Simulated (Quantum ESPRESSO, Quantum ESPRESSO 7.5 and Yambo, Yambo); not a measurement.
## Quasiparticle gap of TeWS (2H monolayer (Janus)) in Yambo

How does a plane-wave GW calculation on TeWS (2H monolayer (Janus)) run from the first input to the gap?

Calculated with Quantum ESPRESSO 7.5 and Yambo 5.3.0; PBE and many-body steps on it, plane waves.

Report form: the programs' logs are mostly left out.

**1. Starting point**

The cell holds 3 atoms: 1 W, 1 S and 1 Te. Its edges and angles: a = 3.368 Å, b = 3.368 Å, c = 16.000 Å, α = 90.0°, β = 90.0°, γ = 120.0°. Vacuum lies along c.

The structure was relaxed with PBE. The runs that relaxed it are not among those shown.

**2. Ground state**

This step: Quantum ESPRESSO 7.5; DFT, PBE with spin-orbit coupling, plane waves, norm-conserving pseudopotentials.

The ground-state density comes first.

Contents of pw.in:

```
&control
  calculation = 'scf'
  prefix = 'x'
  outdir = 'o'
  pseudo_dir = 'pseudo'
/
&system
  ibrav = 0
  nat = 3
  ntyp = 3
  ecutwfc = 88.0
  nbnd = 54
  force_symmorphic = .true.
  noncolin = .true.
  lspinorb = .true.
/
&electrons
  conv_thr = 1e-10
  electron_maxstep = 80
  mixing_beta = 0.5
/
ATOMIC_SPECIES
  W 183.84 W.upf
  S 32.06 S.upf
  Te 127.6 Te.upf
CELL_PARAMETERS angstrom
  3.3682708720 -0.0000000000 0.0000000000
  -1.6841354360 2.9170081420 0.0000000000
  0.0000000000 0.0000000000 16.0000000000
ATOMIC_POSITIONS crystal
  W 0.3333333333 0.6666666667 0.5091082976
  S 0.6666666667 0.3333333333 0.6015853731
  Te 0.6666666667 0.3333333333 0.3893063293
K_POINTS automatic
  12 12 1 0 0 0
```

The run is started by

```console
$ OMP_NUM_THREADS=1 mpirun -n 4 pw.x -nk 4 -in pw.in > pw.out
```

The job ended after 2.7 min (4 MPI ranks of Arm Neoverse V2, shared host; peak memory 1.9 GiB).

Numbers from this step:

```
total energy               : -10018.8978 eV
gap                        : 1.151 eV
k of the valence top       : 0, 0, 0
k of the conduction bottom : 0.3333, 0.3333, 0
least direct gap           : 1.284 eV
```

The gap is indirect, with the least direct gap 0.13 eV higher.

**3. Bands along the symmetry lines**

Levels along a band path, at the cheap level, show where the edges lie and whether the meshes to come will hold them.

Contents of pw.in:

```
&control
  calculation = 'bands'
  prefix = 'x'
  outdir = 'o'
  pseudo_dir = 'pseudo'
/
&system
  ibrav = 0
  nat = 3
  ntyp = 3
  ecutwfc = 88.0
  nbnd = 56
  force_symmorphic = .true.
  noncolin = .true.
  lspinorb = .true.
/
&electrons
  conv_thr = 1e-9
  electron_maxstep = 80
  diago_full_acc = .true.
  diago_thr_init = 5e-6
/
ATOMIC_SPECIES
  W 183.84 W.upf
  S 32.06 S.upf
  Te 127.6 Te.upf
CELL_PARAMETERS angstrom
  3.3682708720 -0.0000000000 0.0000000000
  -1.6841354360 2.9170081420 0.0000000000
  0.0000000000 0.0000000000 16.0000000000
ATOMIC_POSITIONS crystal
  W 0.3333333333 0.6666666667 0.5091082976
  S 0.6666666667 0.3333333333 0.6015853731
  Te 0.6666666667 0.3333333333 0.3893063293
K_POINTS crystal
  25
  0.00000000 0.00000000 0.00000000 1
  0.06250000 0.00000000 0.00000000 1
  0.12500000 0.00000000 0.00000000 1
  0.18750000 0.00000000 0.00000000 1
  0.25000000 0.00000000 0.00000000 1
  0.31250000 0.00000000 0.00000000 1
  0.37500000 0.00000000 0.00000000 1
  0.43750000 0.00000000 0.00000000 1
  0.50000000 0.00000000 0.00000000 1
  0.47916667 0.04166667 0.00000000 1
  0.45833333 0.08333333 0.00000000 1
  0.43750000 0.12500000 0.00000000 1
  0.41666666 0.16666666 0.00000000 1
  0.39583333 0.20833333 0.00000000 1
  0.37500000 0.25000000 0.00000000 1
  0.35416666 0.29166666 0.00000000 1
  0.33333333 0.33333333 0.00000000 1
  0.29166666 0.29166666 0.00000000 1
  0.25000000 0.25000000 0.00000000 1
  0.20833333 0.20833333 0.00000000 1
  0.16666666 0.16666666 0.00000000 1
  0.12500000 0.12500000 0.00000000 1
  0.08333333 0.08333333 0.00000000 1
  0.04166667 0.04166667 0.00000000 1
  0.00000000 0.00000000 0.00000000 1
```

It took 64 s on 4 MPI ranks; peak memory 1.1 GiB; 4.2 min of CPU time.

This step gave:

| Property | Result |
| --- | --- |
| gap | 1.152 eV |
| k of the valence top | 0, 0, 0 |
| k of the conduction bottom | 0.3333, 0.3333, 0 |
| least direct gap | 1.284 eV |

The gap is 1.152 eV, as in the run before at this level.

Electronic bands along the path, in eV, zero at the top of the highest filled band:

```
  point  band 41  band 42  band 43  band 44  band 45  band 46  band 47  band 48
      Γ    -0.90    -0.90     0.00     0.00     2.54     2.54     2.59     2.59
halfway    -1.29    -1.18    -0.80    -0.74     1.37     1.61     2.20     2.21
      M    -1.08    -1.08    -0.77    -0.77     1.87     1.87     2.16     2.16
halfway    -2.21    -2.16    -0.65    -0.32     1.54     1.72     2.27     2.55
      K    -2.32    -2.25    -0.56    -0.13     1.15     1.18     2.36     2.37
halfway    -1.81    -1.60    -0.70    -0.47     1.20     1.32     1.98     2.16
      Γ    -0.90    -0.90     0.00     0.00     2.54     2.54     2.59     2.59
```

**4. Empty states on the mesh, 6×6×1 mesh, 146 bands**

The sums over transitions need many empty states on a uniform mesh; this step solves for them.

Contents of pw.in:

```
&control
  calculation = 'nscf'
  prefix = 'x'
  outdir = 'o'
  pseudo_dir = 'pseudo'
/
&system
  ibrav = 0
  nat = 3
  ntyp = 3
  ecutwfc = 88.0
  nbnd = 146
  force_symmorphic = .true.
  noncolin = .true.
  lspinorb = .true.
/
&electrons
  conv_thr = 1e-9
  electron_maxstep = 80
  diago_full_acc = .true.
  diago_thr_init = 5e-6
/
ATOMIC_SPECIES
  W 183.84 W.upf
  S 32.06 S.upf
  Te 127.6 Te.upf
CELL_PARAMETERS angstrom
  3.3682708720 -0.0000000000 0.0000000000
  -1.6841354360 2.9170081420 0.0000000000
  0.0000000000 0.0000000000 16.0000000000
ATOMIC_POSITIONS crystal
  W 0.3333333333 0.6666666667 0.5091082976
  S 0.6666666667 0.3333333333 0.6015853731
  Te 0.6666666667 0.3333333333 0.3893063293
K_POINTS automatic
  6 6 1 0 0 0
```

Wall time 94 s (4 MPI ranks); peak memory 1.9 GiB; 6.3 min of CPU time.

This step gave:

* gap: 1.152 eV
* k of the valence top: 0, 0, 0
* k of the conduction bottom: 0.3333, 0.3333, 0
* least direct gap: 1.284 eV
* k points computed: 7
* lowest point of the top converged band, above the valence top: 24.78 eV

On this mesh the gap is 1.152 eV.

**5. Conversion and set-up**

This step: Yambo 5.3.0; conversion and set-up on PBE with spin-orbit coupling, plane waves, norm-conserving pseudopotentials.

The states are converted to the many-body program's format and the q mesh is built.

The run is started by

```console
$ (cd o/x.save; p2y > p2y.log; mv SAVE ../..); yambo > setup.log
```

**6. Screening and self-energy, 6×6×1 mesh, 146 bands, screening to 74.8 eV**

G0W0 replaces the xc potential by the self-energy, built once from these orbitals. Only a window of levels is corrected, while the sums run over the empty bands that the input names.

This step: G0W0 on PBE with spin-orbit coupling, plane waves, norm-conserving pseudopotentials.

Contents of gw3.in:

```
HF_and_locXC
gw0
dyson
ppa
em1d
rim_cut
rim_w
RandQpts= 3000000
RandGvec= 100 RL
CUTGeo= "slab z"
RandGvecW= 9 RL
EXXRLvcs= 88 Ry
VXCRLvcs= 352 Ry
Chimod= "HARTREE"
% BndsRnXp
 1 | 146 |
%
NGsBlkXp= 5.5 Ry
% LongDrXp
 1 | 1 | 0 |
%
% GbndRnge
 1 | 146 |
%
DysSolver= "n"
ExtendOut
PPAPntXp= 27.21138 eV
% QPkrange
 1 | 1 | 41 | 48 |
 7 | 7 | 41 | 48 |
%
```

The run is started by

```console
$ OMP_NUM_THREADS=1 mpirun -n 4 yambo -F gw3.in -J gw3 -C gw3 > gw3.log
```

Numbers from this step:

```yaml
g0w0_gap_on_the_points_computed: 2.144 eV
starting_gap_on_the_mesh: 1.152 eV
k_of_the_valence_top: 0, 0, 0
k_of_the_conduction_bottom: 0.3333, 0.3333, 0
least_direct_g0w0_gap_on_the_computed_points: 2.164 eV
z_at_the_valence_top: 0.7394
z_at_the_conduction_bottom: 0.7339
```

The gap on the mesh goes from 1.15 eV to 2.14 eV, a correction of +0.99 eV.

Limits: finite bands, cutoff and mesh. v1 is the top filled band, c1 the lowest empty one. The levels before and after the correction (eV, zero at the valence-band top of each column):

```
           conduction bottom  valence top
Kohn-Sham               1.15         0.00
     G0W0               2.14         0.00
```

```
                        level  energy (eV)
Kohn-Sham                Γ v3       -0.899
Kohn-Sham             Γ v2-v1        0.000
Kohn-Sham             Γ c1-c2        2.539
Kohn-Sham                Γ c3        2.590
Kohn-Sham  (0.333 0.333 0) v3       -2.249
Kohn-Sham  (0.333 0.333 0) v2       -0.556
Kohn-Sham  (0.333 0.333 0) v1       -0.133
Kohn-Sham  (0.333 0.333 0) c1        1.152
Kohn-Sham  (0.333 0.333 0) c2        1.181
Kohn-Sham  (0.333 0.333 0) c3        2.359
     G0W0                Γ v3       -0.703
     G0W0             Γ v2-v1        0.000
     G0W0             Γ c1-c2        3.391
     G0W0                Γ c3        3.436
     G0W0  (0.333 0.333 0) v3       -2.547
     G0W0  (0.333 0.333 0) v2       -0.396
     G0W0  (0.333 0.333 0) v1       -0.020
     G0W0  (0.333 0.333 0) c1        2.144
     G0W0  (0.333 0.333 0) c2        2.169
     G0W0  (0.333 0.333 0) c3        3.226
```

**7. Where the time went**

Times are wall times on the hardware named with each run, good to a factor of about two.

```
                          step     time  memory (GiB)
                  ground state  2.7 min           1.9
bands along the symmetry lines     64 s           1.1
      empty states on the mesh     94 s           1.9
```

**8. What came out**

| Quantity | Value |
| --- | --- |
| PBE gap | 1.15 eV, indirect |
| G0W0 gap on the mesh | 2.14 eV |
| GW settings | 6×6×1 mesh, 146 bands, screening to 74.8 eV, Godby-Needs plasmon pole |
| known limits | not at the basis limit |

In words: G0W0 moves the gap on the mesh from 1.15 eV to 2.14 eV (+0.99 eV), with Z of 0.74 and 0.73 at the edges. Only 2 of the mesh's irreducible points were corrected, so a valley elsewhere could overtake. The dearest step here is «screening and self-energy». Bands and cutoff are finite, so the gap is not at the basis limit. The miss can reach some tenths of an eV and take either sign; the mesh is an error of its own. In the G0W0 run levels were corrected at 2 k points alone, so a gap called «on the mesh» is the least over those, and an edge elsewhere would be missed.

[Paths, hosts, dates, memory and timing lines, banners, echoed tables and standing remarks are left out of the program output.]

[Logs are printed without paths, hosts, clocks, repeated set-up lines and the standing remarks that a program may print on its own settings, such as how far it seeks lower states.]

[Runs of the session that timed out or met a known fault of the program may be left out.]

[Hosts, paths, dates, database ids (printed as entryN), source tags and the programs' standing remarks are cut or masked in the printed files.]
